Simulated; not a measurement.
# Interface layers in NbN/MoS2/NbN, part 3 of 7

The clean NbN/MoS2/NbN junction against two with a changed interface. Both electrodes are NbN rock salt(111); the barrier is MoS2 2H layers (two layers in the relaxed core). In the first transport cell, after relaxation, the nearest pair of electrode and barrier is N–S at 3.30 Å, at a slant, too long for a bond, at the lower face and N–S at 3.30 Å, at a slant, too long for a bond, at the upper one. A gap without bonds adds to the barrier. Added layers are forced onto the same net, whatever their own spacing. All share a net of side 3.125 Å, which strains the lower electrode by +0.0 % and the barrier by -1.4 %, against typed lattice constants near PBE's. The first steps treat the bulk electrodes alone.

PBE+D3(BJ) DFT, plane waves, PAW files (the session's first sound run).

So far. Step 3 (Relaxation, 14 atoms, spin none, start network): The largest force component on a free atom ends at 0.028 eV/Å. At one or more of this run's solves the program warned of density in the dipole ramp over its bound, where dipole, forces and levels can be off.

### Step 4. T(E) of the junction, inserted clean, atomic planes in the barrier 6

This step: PBE DFT, plane waves, PAW files; ballistic transmission by layer matching between semi-infinite leads.

System of this step: NbN/MoS2/NbN. The cell holds 36 atoms: 16 N, 14 Nb, 4 S and 2 Mo. Cell: a = 3.125 Å, b = 3.125 Å, c = 63.067 Å, α = 90.0°, β = 90.0°, γ = 120.0°. Regions: left electrode, 15 atoms (8 N and 7 Nb); barrier, 6 atoms (4 S and 2 Mo); right electrode, 15 atoms (8 N and 7 Nb). Vacuum lies along c.

The relaxed core is set between ideal electrode layers (this cell holds 6 atomic planes between the electrodes; where that differs from the relaxed slab, whole periods were copied in or cut out without a new relaxation), which the solver continues as semi-infinite leads. A wide energy window on a coarse mesh (12×12) shows where the Fermi level lies against the barrier's bands; the projected density of states shows how far the metals' states reach in.

The input, input.yaml:

```yaml
crystal:
  lattice:
    - [3.125, 0.0, 0.0]
    - [-1.5625, 2.7063293868, 0.0]
    - [0.0, 0.0, 63.0673474734]
  atoms:
    - { symbol: "N", position: [0.66666667, 0.33333333, 0.1109924593] }
    - { symbol: Nb, position: [0.0, 0.0, 0.1308702744] }
    - { symbol: "N", position: [0.33333333, 0.66666667, 0.1507480894] }
    - { symbol: Nb, position: [0.66666667, 0.33333333, 0.1706259045] }
    - { symbol: "N", position: [0.0, 0.0, 0.1905037195] }
    - { symbol: Nb, position: [0.33333333, 0.66666667, 0.2103815345] }
    - { symbol: "N", position: [0.66666667, 0.33333333, 0.2302593496] }
    - { symbol: Nb, position: [0.0, 0.0, 0.2501371646] }
    - { symbol: "N", position: [0.33333333, 0.66666667, 0.2700149797] }
    - { symbol: Nb, position: [0.66666667, 0.33333333, 0.2898927947] }
    - { symbol: "N", position: [0.0, 0.0, 0.3097706097] }
    - { symbol: Nb, position: [0.33333333, 0.66666667, 0.3296484248] }
    - { symbol: "N", position: [0.66666667, 0.33333333, 0.3495262398] }
    - { symbol: Nb, position: [0.0, 0.0, 0.3694040549] }
    - { symbol: "N", position: [0.33333333, 0.66666667, 0.3840147254] }
    - { symbol: S, position: [0.66666667, 0.33333333, 0.4277772938] }
    - { symbol: Mo, position: [0.33333333, 0.66666667, 0.4527254065] }
    - { symbol: S, position: [0.66666667, 0.33333333, 0.4776283329] }
    - { symbol: S, position: [0.33333333, 0.66666667, 0.5223718686] }
    - { symbol: Mo, position: [0.66666667, 0.33333333, 0.5472747856] }
    - { symbol: S, position: [0.33333333, 0.66666667, 0.5722229114] }
    - { symbol: "N", position: [0.66666667, 0.33333333, 0.6159852777] }
    - { symbol: Nb, position: [0.0, 0.0, 0.6305959451] }
    - { symbol: "N", position: [0.33333333, 0.66666667, 0.6504737602] }
    - { symbol: Nb, position: [0.66666667, 0.33333333, 0.6703515752] }
    - { symbol: "N", position: [0.0, 0.0, 0.6902293903] }
    - { symbol: Nb, position: [0.33333333, 0.66666667, 0.7101072053] }
    - { symbol: "N", position: [0.66666667, 0.33333333, 0.7299850203] }
    - { symbol: Nb, position: [0.0, 0.0, 0.7498628354] }
    - { symbol: "N", position: [0.33333333, 0.66666667, 0.7697406504] }
    - { symbol: Nb, position: [0.66666667, 0.33333333, 0.7896184655] }
    - { symbol: "N", position: [0.0, 0.0, 0.8094962805] }
    - { symbol: Nb, position: [0.33333333, 0.66666667, 0.8293740955] }
    - { symbol: "N", position: [0.66666667, 0.33333333, 0.8492519106] }
    - { symbol: Nb, position: [0.0, 0.0, 0.8691297256] }
    - { symbol: "N", position: [0.33333333, 0.66666667, 0.8890075407] }
kpoints:
  mp_grid: { grid: [12, 12, 1] }
scf:
  occupations: { method: fermi_dirac, width: 0.1 }
  max_iter: 150
hamiltonian:
  xc: pbe
output:
  transmission:
    kmesh: [12, 12]
    e_range: [-4, 2]
    de: 0.1
    leads: [[6, 8], [28, 30]]
  dos: { projected: true, e_range: [-6, 5], de: 0.05 }
  write_potential: true
  write_density: true
  volumetric_format: npy
```

On the command line:

```console
$ dft run input.yaml --threads 8 --pin off --max-ram 24576MiB --backend cpu --events-out ev --progress --plain --runs-dir out
```

Numbers of over 12 decimals in the logs are rounded to 6 here.

The program printed:

```text
Warning: the atoms were moved onto the symmetric positions of the space group found under crystal.symmetry.tolerance 1.0e-5 (fractional; no operation is sought that the atoms, as they stand in a round, miss by more than twice it, and no atom is moved by as much as it), and the run uses the moved positions. Before a round's move an operation carried an atom to 1.08e-5 Å from where it should land, the largest such dist [...]
[...]
Crystal: 36 atoms, lattice volume = 533.378 Å³
Basis set: ecut = 420 eV, 10351 PW (Γ)
Bands: 193, of which v1, the nominal top of the filled ones, is band 157 counted from 1 (156 counted from 0)
Symmetry: 12 space group operations
[...]
k-points: 19 of 144
[...]
SCF iter   1: F=—  HF=-83425.972050 eV  |F-HF|=—  |Δ(HF+E_count)|=         —  Δρ=6.24e-3  dr2=4.18e0  ethr=1.77e-3  ⟨swp⟩=7.6  Hψ=17198  notcnv=0
[...]
SCF iter  16: F=-83425.859398 eV  HF=-83425.859398 eV  |F-HF|=3.96e-8  |Δ(HF+E_count)|=   4.16e-9  Δρ=1.88e-6  dr2=4.54e-8  ethr=3.18e-11  ⟨swp⟩=5.7  Hψ=12837  notcnv=0
SCF 1 converged in 16 iterations: F = -83425.859398 eV  dr2 = 4.54e-8
[...]
transmission: 134 of 1273 steps passed
transmission: 261 of 1273 steps passed
[...]
transmission: 1273 of 1273 steps passed
WARN: The output density's exchange-correlation potential varies sharply where the density is thin. Do not read a vacuum level from v_tot or v_xc, or from such a field of the output density. On a cell that repeats whose density bears no net charge and no dipole along the vacuum's axis use v_es (v_loc + v_h of the components); under efield.dipole_correction with no amplitude use v_es + v_field, which holds any externa [...]
SCF converged after 16 iterations
Free energy (F): -83425.859398 eV
[...]
Internal energy: -83425.424377 eV  (E = F + TS)
E sigma→0 (E₀):  -83425.641888 eV
Entropy (-TS):   -0.435021 eV (-12.084 meV/atom)
Fermi energy:    12.093236 eV
[...]
--- Band table (eV; the first three rows and the last of 19) ---
  k-point 0: bands = [... 153 lower, 10.7976, 11.1181, 11.1608, 11.3072, 11.3072, 11.3072, 11.3072, 11.4607, ... 32 higher]
  k-point 1: bands = [... 153 lower, 11.0999, 11.2601, 11.2999, 11.3904, 11.4213, 11.4945, 11.5217, 11.5217, ... 32 higher]
  k-point 2: bands = [... 153 lower, 11.3823, 11.3827, 11.4557, 11.4557, 11.4985, 11.9376, 11.9378, 11.9711, ... 32 higher]
  k-point 18: bands = [... 153 lower, 11.9036, 12.0357, 12.0357, 12.1075, 12.1075, 12.5208, 12.5240, 12.6630, ... 32 higher]
--- Transmission ---
  basis      : 73 plane waves across, 67 finite elements along
  points     : 19, standing for a mesh of 12 x 12
  energies   : 61 from -4.000000 to 2.000000 eV about the Fermi level, 0.100000 eV apart; the leads are filled to 0.000000 eV, and channels, transmission and decay are at 0.000000 eV
  crystal 0  : Nb1N1, at the sites [6, 8], period 2.5073 Å, over 17.55 Å; its Hamiltonian steps by up to 54.7 meV: too much for a lead, lay more layers or, if its atoms are ordered, name the step of that order
    offset         : up to 0.0000 Å between an atom of the period and one for which it stands
    channels       : 1.763889e0 a spin
    conductance    : none, the energies end too early or step too widely for 300 K: set another output.transmission.e_range or a lower de, or, where they end at an eighth of basis.ecutwfc, a higher one
    slowest decay  : 0.0242 /Å at (0.3333, 0.3333)
[...]
channels       : 1.763889e0 a spin
[...]
slowest decay  : 0.0261 /Å at (0.3333, 0.3333)
  junction   : crystal 0 to crystal 1, 15.66 to 47.18 Å
    transmission   : 4.802202e-4 a spin
[...]
```

Wall time 65 s (8 threads of Arm Neoverse V2, shared host); peak memory 5.2 GiB; 8 min of CPU time.

In the SCF lines HF is the Harris–Foulkes energy and dr2 the Hartree energy of the density residual, in eV; the loop may stop once dr2 is under the threshold and the program's other checks hold. Hψ counts applications of the Hamiltonian.

This step gave:

```
free energy                                         : -83425.8594 eV
Fermi energy                                        : 12.09 eV
level to which the leads are filled                 : 0 eV from the Fermi level
transmission at the Fermi level (a spin, zone mean) : 4.80e-4
channels of the lower lead                          : 1.764
channels of the upper lead                          : 1.764
potential step in the lower lead                    : 54.7 meV
potential step in the upper lead                    : 25.9 meV
```

One spin. The transmission, zone mean by energy, zero at the Fermi level:

| energy (eV) | transmission, zone mean |
| --- | --- |
| -4.00 | 0.00431 |
| -3.70 | 0.0412 |
| -3.40 | 0.0519 |
| -3.10 | 0.00603 |
| -2.90 | 0.118 |
| -2.70 | 0.0735 |
| -2.60 | 6.0e-4 |
| -2.30 | 0.105 |
| -2.20 | 0.120 |
| -2.00 | 0.0215 |
| -1.70 | 0.0711 |
| -1.40 | 0.0179 |
| -1.20 | 0.161 |
| -1.10 | 0.0623 |
| -0.90 | 0.0289 |
| -0.60 | 0.0456 |
| -0.30 | 8.8e-4 |
| 0.00 | 4.8e-4 |
| 0.30 | 3.4e-5 |
| 0.60 | 6.3e-5 |
| 0.90 | 1.5e-4 |
| 1.10 | 5.9e-4 |
| 1.40 | 0.0570 |
| 1.70 | 0.0368 |
| 2.00 | 0.109 |

One spin. Open channels, zone mean against energy, zero at the Fermi level:

| energy (eV) | lower lead | upper lead |
| --- | --- | --- |
| -4.00 | 0.188 | 0.188 |
| -3.80 | 0.25 | 0.25 |
| -3.60 | 0.333 | 0.333 |
| -3.40 | 0.417 | 0.417 |
| -3.20 | 0.396 | 0.396 |
| -3.00 | 0.438 | 0.438 |
| -2.80 | 0.646 | 0.646 |
| -2.60 | 0.729 | 0.729 |
| -2.30 | 0.854 | 0.854 |
| -2.10 | 0.938 | 0.938 |
| -1.90 | 1.03 | 1.03 |
| -1.70 | 1.25 | 1.25 |
| -1.50 | 1.33 | 1.33 |
| -1.30 | 1.42 | 1.42 |
| -1.10 | 1.42 | 1.42 |
| -0.90 | 1.58 | 1.58 |
| -0.70 | 1.58 | 1.67 |
| -0.50 | 1.83 | 1.83 |
| -0.30 | 1.83 | 1.83 |
| -0.10 | 1.96 | 1.97 |
| 0.00 | 1.76 | 1.76 |
| 0.10 | 1.85 | 1.85 |
| 0.30 | 2.01 | 1.93 |
| 0.60 | 2.01 | 2.10 |
| 0.80 | 2.51 | 2.47 |
| 1.00 | 2.31 | 2.31 |
| 1.20 | 2.60 | 2.60 |
| 1.40 | 2.74 | 2.74 |
| 1.60 | 2.85 | 2.83 |
| 1.80 | 2.98 | 2.98 |
| 2.00 | 2.65 | 2.65 |

Transmission over k1 and k2. At 0.0000 eV from the Fermi level; zeros and values more than six decades under the largest are shown at that floor.

log10 of the mean of each cell; the least values stand at a floor. Values, 12 rows by 12 columns:
```
-7.7 -7.4 -5.7 -7.1 -7.1 -5.7 -7.4 -7.7 -6.1 -4.4 -4.4 -6.1
-6.0 -5.7 -5.2 -4.5 -4.7 -4.5 -5.2 -5.7 -6.0 -4.4 -7.7 -4.4
-5.3 -7.1 -4.5 -4.5 -4.2 -4.2 -4.5 -4.5 -7.1 -5.3 -4.4 -4.4
-6.0 -7.1 -4.7 -4.2 -5.5 -6.7 -5.5 -4.2 -4.7 -7.1 -6.0 -6.1
-7.7 -5.7 -4.5 -4.2 -6.7 -2.1 -2.1 -6.7 -4.2 -4.5 -5.7 -7.7
-5.9 -7.4 -5.2 -4.5 -5.5 -2.1 -1.7 -2.1 -5.5 -4.5 -5.2 -7.4
-7.7 -7.7 -5.7 -4.5 -4.2 -6.7 -2.1 -2.1 -6.7 -4.2 -4.5 -5.7
-6.0 -6.1 -6.0 -7.1 -4.7 -4.2 -5.5 -6.7 -5.5 -4.2 -4.7 -7.1
-5.3 -4.4 -4.4 -5.3 -7.1 -4.5 -4.5 -4.2 -4.2 -4.5 -4.5 -7.1
-6.0 -4.4 -7.7 -4.4 -6.0 -5.7 -5.2 -4.5 -4.7 -4.5 -5.2 -5.7
-7.7 -6.1 -4.4 -4.4 -6.1 -7.7 -7.4 -5.7 -7.1 -7.1 -5.7 -7.4
-5.9 -7.7 -6.0 -5.3 -6.0 -7.7 -5.9 -7.7 -6.0 -5.3 -6.0 -7.7
```
Columns: k1 (b1) from -0.5 to 0.417; rows upwards: k2 (b2) from -0.5 to 0.417.

Open channels of the lower lead over k1 and k2. At 0.0000 eV from the Fermi level.

Ten even steps from '_' (0.00) to '@' (5.00):
```
::::==::::==::::::::::::
::==::==::==::==::::__::
==::==********==::==::::
::::::**********::::::::
::====****%%%%****====::
::::::****%%@@%%****::::
::::====****%%%%****====
::::::::::**********::::
==::::==::==********==::
::::__::::==::==::==::==
::::::::::::::==::::==::
::::::==::::::::::==::::
```
Columns: k1 (b1) from -0.5 to 0.417; rows upwards: k2 (b2) from -0.5 to 0.417.

Projected DOS an atom over height of the atomic layer and energy from the Fermi level. Layers: N Nb N Nb N Nb N Nb N Nb N Nb N Nb N S Mo S S Mo S N Nb N Nb N Nb N Nb N Nb N Nb N Nb N; projections on atoms miss part of the total, and the computed bands can run out at the top of the range; a column is the mean of 3 neighbouring layers, the last of those left over.

Values in states/eV, 22 rows by 12 columns, each cell a mean:
```
0.62 1.25 0.79 1.24 0.68 0.50 0.50 0.68 1.24 0.79 1.25 0.62
0.47 0.89 0.54 0.93 0.55 0.09 0.09 0.55 0.93 0.54 0.89 0.47
0.39 0.74 0.58 0.73 0.44 0.01 0.01 0.44 0.73 0.58 0.74 0.39
0.40 0.63 0.49 0.66 0.42 0.01 0.01 0.42 0.66 0.49 0.63 0.40
0.24 0.56 0.30 0.56 0.25 0.03 0.03 0.25 0.56 0.30 0.56 0.24
0.29 0.56 0.29 0.55 0.25 0.06 0.06 0.25 0.55 0.29 0.56 0.29
0.28 0.55 0.38 0.56 0.20 0.29 0.29 0.20 0.56 0.38 0.55 0.28
0.29 0.37 0.26 0.38 0.14 0.80 0.80 0.14 0.38 0.26 0.37 0.29
0.52 0.34 0.27 0.39 0.13 0.96 0.96 0.13 0.39 0.27 0.34 0.52
1.02 0.32 0.25 0.33 0.11 0.63 0.63 0.11 0.33 0.25 0.32 1.02
0.94 0.35 0.23 0.29 0.16 0.96 0.96 0.16 0.29 0.23 0.35 0.94
0.73 0.20 0.15 0.13 0.18 1.07 1.07 0.18 0.13 0.15 0.20 0.73
0.52 0.20 0.15 0.17 0.83 0.67 0.67 0.83 0.17 0.15 0.20 0.52
0.25 0.10 0.14 0.27 1.48 0.67 0.67 1.48 0.27 0.14 0.10 0.25
0.23 0.06 0.05 0.13 0.76 0.74 0.74 0.76 0.13 0.05 0.06 0.23
0.96 0.22 0.14 0.10 0.25 1.09 1.09 0.25 0.10 0.14 0.22 0.96
0.02 0.05 0.08 0.07 0.16 0.93 0.93 0.16 0.07 0.08 0.05 0.02
0.09 0.18 0.32 0.19 0.32 0.73 0.73 0.32 0.19 0.32 0.18 0.09
0.15 0.27 0.34 0.23 0.52 0.53 0.53 0.52 0.23 0.34 0.27 0.15
0.41 0.60 0.59 0.51 0.54 0.39 0.39 0.54 0.51 0.59 0.60 0.41
0.56 0.59 0.61 0.62 0.49 0.89 0.89 0.49 0.62 0.61 0.59 0.56
1.00 1.24 1.52 1.33 1.03 0.99 0.99 1.03 1.33 1.52 1.24 1.00
```
Columns: height of the atomic layer (Å) from 8.25 to 54.8 (not evenly spaced); rows upwards: energy from the Fermi level (eV) from -6 to 1.7.

At the Fermi level the transmission is 4.8e-4, as a zone mean for one spin on this coarse mesh. At the Fermi level the layers of this cell's barrier hold from 0.015 to 0.085 states an eV and atom. In the worse lead the potential repeats within 55 meV, which the program flags as too much for a lead, so G carries that doubt.

### Step 5. Conductance, inserted clean, atomic planes in the barrier 6

The conductance needs T(E) within ten thermal energies of the Fermi level, on steps under 1.5 kT, and a finer mesh (30×30), since the current can rest on few wavevectors.

input.yaml: that of step 4 with these lines changed.

```diff
@@ -51,9 +51,5 @@
   transmission:
-    kmesh: [12, 12]
-    e_range: [-4, 2]
-    de: 0.1
+    kmesh: [30, 30]
+    e_range: [-0.26, 0.27]
+    de: 0.0375
     leads: [[6, 8], [28, 30]]
-  dos: { projected: true, e_range: [-6, 5], de: 0.05 }
-  write_potential: true
-  write_density: true
-  volumetric_format: npy
```

The program printed:

```text
[...]
Crystal: 36 atoms, lattice volume = 533.378 Å³
Basis set: ecut = 420 eV, 10351 PW (Γ)
Bands: 193, of which v1, the nominal top of the filled ones, is band 157 counted from 1 (156 counted from 0)
Symmetry: 12 space group operations
[...]
k-points: 19 of 144
[...]
SCF iter   1: F=—  HF=-83425.972050 eV  |F-HF|=—  |Δ(HF+E_count)|=         —  Δρ=6.24e-3  dr2=4.18e0  ethr=1.77e-3  ⟨swp⟩=7.6  Hψ=17198  notcnv=0
[...]
SCF iter  16: F=-83425.859398 eV  HF=-83425.859398 eV  |F-HF|=3.96e-8  |Δ(HF+E_count)|=   4.16e-9  Δρ=1.88e-6  dr2=4.54e-8  ethr=3.18e-11  ⟨swp⟩=5.7  Hψ=12837  notcnv=0
SCF 1 converged in 16 iterations: F = -83425.859398 eV  dr2 = 4.54e-8
[...]
transmission: 539 of 5369 steps passed
transmission: 1078 of 5369 steps passed
[...]
transmission: 5369 of 5369 steps passed
SCF converged after 16 iterations
Free energy (F): -83425.859398 eV
[...]
Internal energy: -83425.424377 eV  (E = F + TS)
E sigma→0 (E₀):  -83425.641888 eV
Entropy (-TS):   -0.435021 eV (-12.084 meV/atom)
Fermi energy:    12.093236 eV
[...]
--- Band table (eV; the first three rows and the last of 19) ---
  k-point 0: bands = [... 153 lower, 10.7976, 11.1181, 11.1608, 11.3072, 11.3072, 11.3072, 11.3072, 11.4607, ... 32 higher]
  k-point 1: bands = [... 153 lower, 11.0999, 11.2601, 11.2999, 11.3904, 11.4213, 11.4945, 11.5217, 11.5217, ... 32 higher]
  k-point 2: bands = [... 153 lower, 11.3823, 11.3827, 11.4557, 11.4557, 11.4985, 11.9376, 11.9378, 11.9711, ... 32 higher]
  k-point 18: bands = [... 153 lower, 11.9036, 12.0357, 12.0357, 12.1075, 12.1075, 12.5208, 12.5240, 12.6630, ... 32 higher]
--- Transmission ---
  basis      : 73 plane waves across, 59 finite elements along
  points     : 91, standing for a mesh of 30 x 30
  filling    : by the input's occupations and mesh, since the crystals that have channels conduct as metals do. If one of these is a semiconductor, that mesh has misplaced its level
[...]
filled         : 27.4 meV under the level at which it is neutral
    channels       : 1.815556e0 a spin
    conductance    : 1.6737e15 S/m² at 300 K; may be off by some 0.0 % by where its bands' edges are placed, 2.8 % from the k-mesh, 0.3 % from the distance to neutral
    slowest decay  : 0.0029 /Å at (0.2667, 0.1667)
[...]
filled         : 19.1 meV under the level at which it is neutral
    channels       : 1.842222e0 a spin
[...]
slowest decay  : 0.0050 /Å at (0.2667, 0.1667)
  junction   : crystal 0 to crystal 1, 15.66 to 47.18 Å
    transmission   : 5.987797e-3 a spin
    conductance    : 3.1187e12 S/m² at 300 K (5.2881e12 on every other point, 3.1253e12 on every other energy)
    error estimate : 0.2 % from the energy spacing and 0.3 % from band edges of the leads and from resonances (wavevectors taken as independent; lower de), 71.2 % from the k-mesh, 146.3 % from the steps of its leads' Hamiltonians or their offsets (lay more layers), 6.3 % from the distance to neutral
    resistance     : 3.2005e-1 Ω µm² beyond half of each lead's own
```

The job ended after 1.9 min (8 threads; peak memory 4.7 GiB; 12 min of CPU time).

This step gave:

- transmission at the Fermi level (a spin, zone mean): 0.005988
- channels of the lower lead: 1.816
- channels of the upper lead: 1.842
- ballistic conductance of the lower lead: 1.67e15 S/m²
- ballistic conductance of the upper lead: 1.68e15 S/m²
- junction conductance: 3.12e12 S/m²
- error estimates by source, in the log's order: 0.2, 0.3, 71.2, 146.3, 6.3 %
- resistance-area product beyond the leads: 0.3201 Ω um²

One spin. Transmission, zone mean against energy, zero at the Fermi level:

| energy (eV) | transmission, zone mean |
| --- | --- |
| -0.260 | 0.00765 |
| -0.223 | 0.00694 |
| -0.185 | 7.7e-4 |
| -0.147 | 0.00314 |
| -0.110 | 0.00140 |
| -0.072 | 0.00668 |
| -0.035 | 8.7e-4 |
| 0.003 | 0.00599 |
| 0.040 | 0.00563 |
| 0.077 | 0.00278 |
| 0.115 | 0.00186 |
| 0.152 | 2.0e-4 |
| 0.190 | 6.8e-5 |
| 0.228 | 4.0e-5 |
| 0.265 | 3.3e-5 |

One spin. Table of open channels, zone mean by energy, zero at the Fermi level:

| energy (eV) | lower lead | upper lead |
| --- | --- | --- |
| -0.260 | 1.82 | 1.82 |
| -0.223 | 1.85 | 1.87 |
| -0.185 | 1.87 | 1.87 |
| -0.147 | 1.89 | 1.89 |
| -0.110 | 1.92 | 1.93 |
| -0.072 | 1.86 | 1.84 |
| -0.035 | 1.80 | 1.79 |
| 0.003 | 1.82 | 1.84 |
| 0.040 | 1.82 | 1.84 |
| 0.077 | 1.86 | 1.84 |
| 0.115 | 1.82 | 1.80 |
| 0.152 | 1.88 | 1.88 |
| 0.190 | 1.87 | 1.88 |
| 0.228 | 1.89 | 1.89 |
| 0.265 | 1.97 | 1.96 |

Transmission over k1 and k2. At 0.0025 eV from the Fermi level; zeros and values more than six decades under the largest are shown at that floor.

log10 of the mean of each cell; the least values stand at a floor. Values, 12 rows by 16 columns:
```
-6.1 -6.1 -6.1 -5.2 -5.2 -5.5 -5.4 -6.1 -6.1 -6.1 -6.1 -5.7 -4.8 -4.8 -5.9 -6.1
-6.1 -6.0 -5.6 -4.8 -4.6 -4.8 -4.6 -4.9 -5.7 -6.0 -6.1 -5.6 -4.2 -4.5 -4.4 -5.9
-5.2 -5.2 -4.7 -4.4 -4.4 -4.3 -4.2 -4.4 -4.4 -4.6 -5.0 -5.3 -5.0 -4.4 -4.3 -5.1
-5.2 -6.1 -4.7 -4.3 -4.4 -4.7 -4.8 -4.9 -4.7 -4.3 -4.4 -5.2 -5.3 -5.6 -5.6 -5.8
-6.1 -5.2 -4.6 -4.3 -4.3 -5.3 -2.0 -1.1 -1.1 -4.3 -4.3 -4.3 -4.7 -5.3 -6.1 -6.1
-6.1 -6.1 -5.1 -4.4 -4.5 -5.1 -1.5 -0.6 -0.9 -0.8 -4.6 -4.5 -4.5 -4.8 -6.1 -6.1
-6.1 -6.1 -6.0 -4.8 -4.4 -4.4 -4.1 -1.7 -0.7 -0.7 -3.5 -4.7 -4.4 -4.6 -5.2 -6.1
-6.1 -6.1 -6.1 -5.2 -4.7 -4.4 -4.3 -4.8 -3.6 -3.5 -5.1 -4.7 -4.2 -4.4 -4.9 -5.5
-5.4 -5.0 -4.6 -5.0 -5.2 -5.1 -4.4 -4.4 -4.6 -4.5 -4.4 -4.5 -4.4 -4.4 -5.0 -5.2
-5.5 -4.5 -4.4 -4.5 -4.9 -5.5 -5.1 -4.9 -4.5 -4.4 -4.3 -4.4 -4.5 -4.6 -5.0 -5.3
-6.1 -5.7 -4.4 -4.4 -4.6 -6.1 -6.1 -6.1 -6.0 -5.0 -4.9 -5.2 -4.9 -5.2 -6.1 -6.1
-6.1 -6.1 -6.1 -5.3 -5.3 -6.0 -6.1 -6.1 -6.1 -6.1 -5.7 -5.3 -5.2 -5.6 -6.1 -6.1
```
Columns: k1 (b1) from -0.5 to 0.467; rows upwards: k2 (b2) from -0.5 to 0.467.

G = 3.1e12 S/m² (1/G = 0.321 Ω µm²). The largest error estimate is 146 %, from the leads' potential steps. In the worse lead the potential repeats within 55 meV, which the program flags as too much for a lead, so G carries that doubt. By hand, Landauer's formula with T at one energy: G = (e²/h) ΣT / A = 3.874e-5 S × 0.0120 / 8.457 Å² = 5.5e12 S/m², with T summed over both spins. The printed value averages T over the Fermi window and is 0.57 times this.

[end of part 3 of 7]

[Logs are printed without paths, hosts, clocks, repeated set-up lines and the standing remarks that a program may print on its own settings, such as how far it seeks lower states.]

[Hosts, paths, dates, database ids (printed as entryN), source tags and the programs' standing remarks are cut or masked in the printed files.]
